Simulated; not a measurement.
**Phonons of ZrGaSi in the AlB2 type**

The plan: relax ZrGaSi in the AlB2 type, check its phonons, and, if the lattice is stable, compute its Eliashberg function and ρ(T).

Program: an electronic-structure code. Level of theory: DFT PBE, scalar-relativistic, plane waves, PAW; PAW set soft_1. Results are calculated unless marked as measured.

This is a report of a sequence of runs, with most program output left out.

The structure was built from a prototype and need not be the compound's stable phase.

## Step 1: Starting point

It takes space group P-6m2 (No. 187, hexagonal). Conventional cell: a = 4.104 Å, b = 4.104 Å, c = 4.309 Å, α = 90.00°, β = 90.00°, γ = 120.00°. Nearest to Zr lie 6 Ga at 3.20 Å and 6 Si at 3.20 Å. Nearest to Ga lie 3 Si at 2.37 Å and 6 Zr at 3.20 Å. Nearest to Si lie 3 Ga at 2.37 Å and 6 Zr at 3.20 Å. Farther neighbours are not listed.

Structure file:

```cif
data_structure
_symmetry_space_group_name_H-M 'P 1'
_symmetry_Int_Tables_number 1
_cell_length_a 4.1038
_cell_length_b 4.1038
_cell_length_c 4.3090
_cell_angle_alpha 90.000
_cell_angle_beta 90.000
_cell_angle_gamma 120.000
_cell_volume 62.84
loop_
_atom_site_label
_atom_site_type_symbol
_atom_site_fract_x
_atom_site_fract_y
_atom_site_fract_z
_atom_site_occupancy
Zr1 Zr 0.00000 0.00000 0.00000 1
Ga2 Ga 0.33333 0.66667 0.50000 1
Si3 Si 0.66667 0.33333 0.50000 1
```

## Step 2: Rough relaxation

The start is far from rest, so a relaxation with loose thresholds does the first part.

Contents of input.yaml:

```yaml
crystal:
  lattice:
    - [4.10377, 0.0, 0.0]
    - [-2.05188, 3.55397, 0.0]
    - [0.0, 0.0, 4.30896]
  atoms:
    - { symbol: Zr, position: [0.0, 0.0, 0.0] }
    - { symbol: Ga, position: [0.33333333, 0.66666667, 0.5] }
    - { symbol: Si, position: [0.66666667, 0.33333333, 0.5] }
kpoints:
  mp_grid: { grid: [6, 6, 6] }
hamiltonian:
  xc: pbe
  pseudopotentials: { kind: paw, paw: { folder: soft_1 } }
scf:
  occupations: { method: gaussian, width: 0.1 }
output:
  forces: true
  stress: true
  eigenvalues: true
relax:
  adjacent_minimum: "off"
  f_tol: 0.05
  max_steps: 80
  cell: { stress_tol: 0.5 }
```

Launch:

```
dft run input.yaml --threads 4 --pin off --max-ram 12288MiB --backend cpu --events-out ev --progress --plain --runs-dir out
```

The job ended after 7.9 s (4 threads of Arm Neoverse V2, shared host; peak memory 0.39 GiB).

The steps of the relaxation:

```tsv
step	energy less that of the first step (eV)	largest force component (eV/Å)	pressure (GPa)	volume (Å³)
1	0.0000	0.0000	-11.10	62.84
2	-0.3806	0.0000	-7.68	58.60
3	-0.6278	0.0000	-3.49	55.05
4	-0.7453	0.0000	0.24	52.49
5	-0.7557	0.0000	-0.37	52.53
6	-0.7557	0.0000	0.50	52.02
7	-0.7565	0.0000	-0.01	52.31
8*	-0.7555	0.0000	-0.02	52.31
```

Relaxation steps marked * repeat the geometry before them on a plane-wave basis chosen anew for their cell, so energy and pressure can jump there. Relaxation step 6 was tried and not accepted.

Forces are held to the 12 operations that the run works with; a distortion that breaks them can't arise in this run.

```tsv
cell as run	before	after	change
a (Å)	4.104	4.104	+0.0 %
b (Å)	4.104	4.104	+0.0 %
c (Å)	4.309	3.587	-16.8 %
volume (Å³/atom)	20.95	17.44	-16.8 %
```

The relaxed structure:

```xyz
3
Lattice="4.1038 0.0000 0.0000 -2.0519 3.5540 0.0000 0.0000 0.0000 3.5868" Properties=species:S:1:pos:R:3 pbc="T T T"
Zr    0.0000    0.0000    0.0000
Ga    0.0000    2.3693    1.7934
Si    2.0519    1.1847    1.7934
```

Numbers from this step:

- pressure: -0.01699 GPa
- volume per atom: 17.44 Å³/atom
- metallic on mesh: yes
- gap on the k-mesh: 0 eV

The largest force is now zero by symmetry and the largest stress component 0.10 GPa.

## Step 3: Relaxing cell and atoms

Lattice constant and positions set the bands and the force constants, so the cell is relaxed first.

input.yaml, the sections that differ from step 2:

```yaml
crystal:
  lattice:
    - [4.1037977934, -2.8868e-06, 0.0]
    - [-2.0518963967, 3.5539945845, 0.0]
    - [0.0, 0.0, 3.586843045]
  atoms:
    - { symbol: Zr, position: [0.0, 0.0, 0.0] }
    - { symbol: Ga, position: [0.3333333333, 0.6666666667, 0.5] }
    - { symbol: Si, position: [0.6666666667, 0.3333333333, 0.5] }
kpoints:
  mp_grid: { grid: [9, 9, 8] }
relax:
  adjacent_minimum: "off"
  f_tol: 0.005
  max_steps: 80
  cell: { stress_tol: 0.05 }
# hamiltonian, scf, output: as in step 2
```

Elapsed: 7.7 s, on 4 threads; peak memory 0.42 GiB.

The steps of the relaxation:

```tsv
step	energy less that of the first step (eV)	largest force component (eV/Å)	pressure (GPa)	volume (Å³)
1	0.0000	0.0000	-0.18	52.31
2	-0.0002	0.0000	-0.15	52.32
3	-0.0002	0.0000	0.05	52.22
4	-0.0002	0.0000	0.00	52.25
5	-0.0002	0.0000	0.00	52.25
```

The log counts 1 steps on a newly chosen plane-wave basis, not all of them marked here; energy and pressure can jump at such steps.

```tsv
conventional cell, symmetrised	before	after	change
a (Å)	4.104	4.097	-0.2 %
b (Å)	4.104	4.097	-0.2 %
c (Å)	3.587	3.594	+0.2 %
volume (Å³/atom)	17.44	17.42	-0.1 %
```

The relaxed structure:

```xyz
3
Lattice="4.0972 0.0000 0.0000 -2.0486 3.5482 0.0000 0.0000 0.0000 3.5939" Properties=species:S:1:pos:R:3 pbc="T T T"
Zr    0.0000    0.0000    0.0000
Ga    0.0000    2.3655    1.7970
Si    2.0486    1.1827    1.7970
```

Numbers from this step:

```
pressure        : 9.20e-6 GPa
volume per atom : 17.42 Å³/atom
```

The largest force is now zero by symmetry and the largest stress component 2.3e-5 GPa.

## Step 4: Tight relaxation

No force is left; the cell is relaxed once more with another smearing and tight thresholds.

input.yaml, the sections that differ from step 3:

```yaml
crystal:
  lattice:
    - [4.0971615373, -2.8821e-06, 0.0]
    - [-2.0485782727, 3.5482474158, 0.0]
    - [0.0, 0.0, 3.5939048378]
  atoms:
    - { symbol: Zr, position: [0.0, 0.0, 0.0] }
    - { symbol: Ga, position: [0.3333333333, 0.6666666667, 0.5] }
    - { symbol: Si, position: [0.6666666667, 0.3333333333, 0.5] }
scf:
  occupations: { method: methfessel_paxton, width: 0.2 }
relax:
  adjacent_minimum: "off"
  f_tol: 0.001
  max_steps: 60
  cell: { stress_tol: 0.01 }
# kpoints, hamiltonian, output: as in step 3
```

It took 5.9 s on 4 threads; peak memory 0.41 GiB.

Little changed from the start: no atom moved by 0.005 Å and no cell edge by 0.1 %.

This step gave:

* pressure: -7.93e-4 GPa
* volume per atom: 17.41 Å³/atom

The largest force is now zero by symmetry and the largest stress component 0.0018 GPa, small enough for phonons.

## Step 5: Lattice stability: q 2×2×2, k 4×4×4

Before any scattering is computed, the phonons show whether the structure is a minimum.

Contents of input.yaml:

```yaml
crystal:
  lattice:
    - [4.0964420009, -2.8816e-06, 0.0]
    - [-2.0482185049, 3.5476242787, 0.0]
    - [0.0, 0.0, 3.5936049846]
  atoms:
    - { symbol: Zr, position: [0.0, 0.0, 0.0] }
    - { symbol: Ga, position: [0.3333333333, 0.6666666667, 0.5] }
    - { symbol: Si, position: [0.6666666667, 0.3333333333, 0.5] }
kpoints:
  mp_grid: { grid: [4, 4, 4] }
hamiltonian:
  xc: pbe
  pseudopotentials: { kind: paw, paw: { folder: soft_1 } }
scf:
  occupations: { method: methfessel_paxton, width: 0.2 }
output:
  eigenvalues: true
phonons:
  method: dfpt
  qmesh: [2, 2, 2]
  temperatures: { t_max: 1000, t_step: 50 }
  qpath:
    path:
      - [[0.0, 0.0, 0.0], [0.5, 0.0, 0.0], [0.33333333, 0.33333333, 0.0], [0.0, 0.0, 0.0], [0.0, 0.0, 0.5], [0.5, 0.0, 0.5], [0.33333333, 0.33333333, 0.5], [0.0, 0.0, 0.5]]
      - [[0.5, 0.0, 0.5], [0.5, 0.0, 0.0]]
      - [[0.33333333, 0.33333333, 0.5], [0.33333333, 0.33333333, 0.0]]
    npoints: 10
```

Wall time 21 s (4 threads); peak memory 0.5 GiB; 77 s of CPU time.

Numbers from this step:

```
share of imaginary modes in the plain interpolation between solved wavevectors : 0.0021
highest frequency, solved or plainly interpolated                              : 396.8 cm⁻¹
```

Solved on the 2×2×2 mesh alone; all other wavevectors are interpolated. The phonon branches at the labelled points (cm⁻¹):

```tsv
point	branch 1	branch 2	branch 3	branch 4	branch 5	branch 6	branch 7	branch 8	branch 9
Γ	-42	0	0	0	146	146	236	375	375
halfway	34	42	80	90	135	169	212	371	378
M	63	66	94	119	125	176	205	369	380
halfway	73	76	94	111	120	174	215	355	391
K	83	94	99	100	103	172	225	346	397
halfway	43	49	90	93	130	179	204	366	382
Γ	-42	0	0	0	146	146	236	375	375
halfway	60	60	63	99	138	138	224	368	368
A	89	89	100	126	126	142	209	360	360
halfway	57	88	114	115	133	177	203	356	374
L	-19	87	101	128	146	195	214	344	386
halfway	8	76	98	133	157	193	215	341	387
H	23	65	96	138	166	191	218	338	388
halfway	52	83	108	120	142	183	201	354	377
A	89	89	100	126	126	142	209	360	360
jump to L	-19	87	101	128	146	195	214	344	386
halfway	53	74	105	113	139	186	209	356	383
M	63	66	94	119	125	176	205	369	380
jump to H	23	65	96	138	166	191	218	338	388
halfway	58	74	92	127	141	182	222	342	392
K	83	94	99	100	103	172	225	346	397
```

Among the solved wavevectors the lowest mode, translations apart, is -42.1 cm⁻¹, imaginary.

## Step 6: Phonons: q 3×3×2, k 6×6×6

An imaginary mode on so few k-points may come from the sampling, so the phonons are repeated with another q and k mesh.

Changes to input.yaml since step 5:

```diff
@@ -10,3 +10,3 @@
 kpoints:
-  mp_grid: { grid: [4, 4, 4] }
+  mp_grid: { grid: [6, 6, 6] }
 hamiltonian:
@@ -20,3 +20,3 @@
   method: dfpt
-  qmesh: [2, 2, 2]
+  qmesh: [3, 3, 2]
   temperatures: { t_max: 1000, t_step: 50 }
```

Run time: 100 s. Hardware: 4 threads; peak memory 0.69 GiB; 6.4 min of CPU time.

This step gave:

```
share of imaginary modes in the plain interpolation between solved wavevectors : 0.0044
highest frequency, solved or plainly interpolated                              : 397.2 cm⁻¹
```

Solved on the 3×3×2 mesh alone; all other wavevectors are interpolated. The phonon branches at the labelled points (cm⁻¹):

```tsv
point	branch 1	branch 2	branch 3	branch 4	branch 5	branch 6	branch 7	branch 8	branch 9
Γ	0	0	0	51	150	150	197	371	371
halfway	34	42	82	89	144	173	184	366	377
M	58	66	86	125	128	162	197	363	381
halfway	56	78	79	103	126	156	215	351	391
K	63	70	74	98	126	146	228	342	397
halfway	28	56	86	92	136	180	184	360	382
Γ	0	0	0	51	150	150	197	371	371
halfway	8	8	72	117	136	136	209	368	368
A	-48	-48	92	129	129	157	224	365	365
halfway	56	58	103	110	129	176	203	365	376
L	61	80	95	137	139	191	212	353	384
halfway	40	85	90	147	148	194	213	350	384
H	19	85	88	156	157	197	216	347	385
halfway	49	73	103	111	137	181	201	364	378
A	-48	-48	92	129	129	157	224	365	365
jump to L	61	80	95	137	139	191	212	353	384
halfway	63	69	106	114	139	177	205	358	383
M	58	66	86	125	128	162	197	363	381
jump to H	19	85	88	156	157	197	216	347	385
halfway	34	72	80	137	142	174	223	344	391
K	63	70	74	98	126	146	228	342	397
```

Lowest modes at the softest wavevector of the mesh. The modes at q = (0.000, 0.000, 0.500) (shares of kinetic energy by element, %) (negative means imaginary):

```tsv
mode	frequency (cm⁻¹)	Zr %	Ga %	Si %
1	-47.9	100	0	0
2	-47.9	100	0	0
3	91.9	0	82	18
4	128.6	0	75	25
5	128.6	0	75	25
6	156.7	100	0	0
```

Displacements in mode 2 (-47.9 cm⁻¹), the largest set to 1, in the home cell:
```
Zr1 0.00 1.00 0.00
Ga2 0.00 0.00 0.00
Si3 0.00 0.00 0.00
```

Displacements in mode 6 (156.7 cm⁻¹), the largest set to 1, in the home cell:
```
Zr1 0.00 0.00 1.00
Ga2 0.00 0.00 0.00
Si3 0.00 0.00 0.00
```

Phonopy on the run's constants, 17x17x15 mesh, Gaussian sigma 3.4 cm⁻¹. Modes against wavenumber; read off at these points; values in 1/cm⁻¹/cell:

```tsv
wavenumber (cm⁻¹)	Ga	Si	Zr
-50.0	0	0	1.2e-4
-40.0	1.0e-5	7.0e-6	8.8e-4
-30.0	2.1e-5	1.0e-5	9.0e-4
-20.0	6.6e-5	2.6e-5	0.00121
-10.0	3.3e-5	1.0e-5	5.6e-4
0.0	5.3e-5	2.1e-5	1.8e-4
10.0	5.5e-4	2.1e-4	0.00133
20.0	0.00230	7.2e-4	0.00513
30.0	0.00511	0.00121	0.0101
40.0	0.00907	0.00164	0.0177
50.0	0.0174	0.00237	0.0315
53.7	0.0199	0.00275	0.0342
56.7	0.0209	0.003	0.0331
60.0	0.0200	0.00315	0.0309
70.0	0.00928	0.00283	0.0185
80.0	0.00736	0.00375	0.0162
90.0	0.0160	0.00696	0.0187
95.6	0.0181	0.00811	0.0148
100.0	0.0177	0.00856	0.0155
110.0	0.0151	0.00773	0.0150
120.0	0.0167	0.00809	0.0200
128.5	0.0214	0.00822	0.0280
130.0	0.0208	0.00772	0.0290
131.5	0.0201	0.00722	0.0299
140.0	0.0137	0.00431	0.0242
150.0	0.00756	0.00370	0.0117
160.0	0.00529	0.00737	0.00481
170.0	0.00783	0.0129	0.00487
180.0	0.00823	0.0147	0.00477
190.0	0.0111	0.0187	0.00749
200.0	0.0201	0.0161	0.00680
206.3	0.0210	0.0082	0.00314
210.0	0.0202	0.00583	0.00211
220.0	0.00866	0.00169	4.6e-4
230.0	8.7e-4	4.5e-5	4.7e-5
240.0	0	0	0
250.0	0	0	0
260.0	0	0	0
270.0	0	0	0
280.0	0	0	0
290.0	0	0	0
300.0	0	0	0
310.0	0	0	0
320.0	0	0	0
330.0	0	3.3e-6	0
340.0	5.0e-5	0.00269	6.7e-6
350.0	0.00171	0.0269	7.0e-5
360.0	0.00686	0.0411	1.1e-4
361.9	0.00829	0.0425	1.0e-4
370.0	0.00862	0.0272	3.6e-5
380.0	0.0144	0.0394	1.4e-4
382.9	0.0164	0.0448	1.8e-4
390.0	0.00726	0.0199	8.2e-5
400.0	4.4e-4	0.00120	0
410.0	0	0	0
```

No LO-TO term; unit eigenvectors of the mass-weighted matrix. Modes at Γ, with each element's share of the kinetic energy:

```tsv
mode	frequency (cm⁻¹)	symmetry	Zr %	Ga %	Si %
1	0.0	unnamed	48	37	15
2	0.0	unnamed	48	37	15
3	0.0	unnamed	48	37	15
4	50.7	A2''	5	47	48
5	150.4	E'	52	36	12
6	150.4	E'	52	36	12
7	196.7	A2''	47	16	37
8	371.1	E'	0	27	73
9	371.1	E'	0	27	73
```

Displacements in mode 4 (50.7 cm⁻¹), the largest set to 1:
```
Zr1  0.00  0.00  0.17
Ga2  0.00  0.00 -0.62
Si3  0.00  0.00  1.00
```

Displacements in mode 7 (196.7 cm⁻¹), the largest set to 1:
```
Zr1  0.00  0.00  0.63
Ga2  0.00  0.00 -0.42
Si3  0.00  0.00 -1.00
```

Among the solved wavevectors the lowest mode, translations apart, is -47.9 cm⁻¹, imaginary.

## Step 7: Coupling and resistivity: q 3×3×2, k 6×6×6, scattering 12×12×12

Phonons, couplings and the Boltzmann equation in one run.

Changes to input.yaml since step 6:

```diff
@@ -28 +28,4 @@
     npoints: 10
+  electrical_resistivity:
+    mesh: [12, 12, 12]
+    temperatures: [20.0, 50.0, 77.0, 100.0, 150.0, 200.0, 300.0, 400.0, 600.0, 800.0]
```

The job ended after 2 min (4 threads; peak memory 0.7 GiB).

The run ended with an error.

The program's message: “electrical resistivity: the mode of lowest frequency at the wavevector [0.0000, 0.0000, -0.5000] is imaginary, -47.85 cm⁻¹ (written negative): the force constants describe an unstable lattice; relax t …”

The run stops because a mode is imaginary on the scattering mesh, where no scattering rate is defined; denser k meshes, other smearings and, between solved wavevectors, finer q meshes show whether the instability is real.

## Step 8: Outcome

```
phonon run of the rows without a label of their own : PBE, q 3×3×2, k 6×6×6
softest mode on the q mesh                          : -47.9 cm⁻¹ at q = (0, 0, 0.5)
highest frequency, solved or plainly interpolated   : 397 cm⁻¹
```

In words: The lattice is dynamically unstable at this level: a mode at q = (0, 0, 0.5) is imaginary, 47.9i cm⁻¹, so no harmonic coupling constant or resistivity is defined for this structure. These meshes are coarse, and single modes of a metal can move by tens of cm⁻¹ with the k mesh. The phonon runs are not spin-polarised. The structure was built by hand as an ordered model, and its stability against other phases was not tested.

[Logs are printed without paths, hosts, clocks, repeated set-up lines and the standing remarks that a program may print on its own settings, such as how far it seeks lower states.]

[Hosts, paths, dates, database ids (printed as entryN), source tags and the programs' standing remarks are cut or masked in the printed files.]
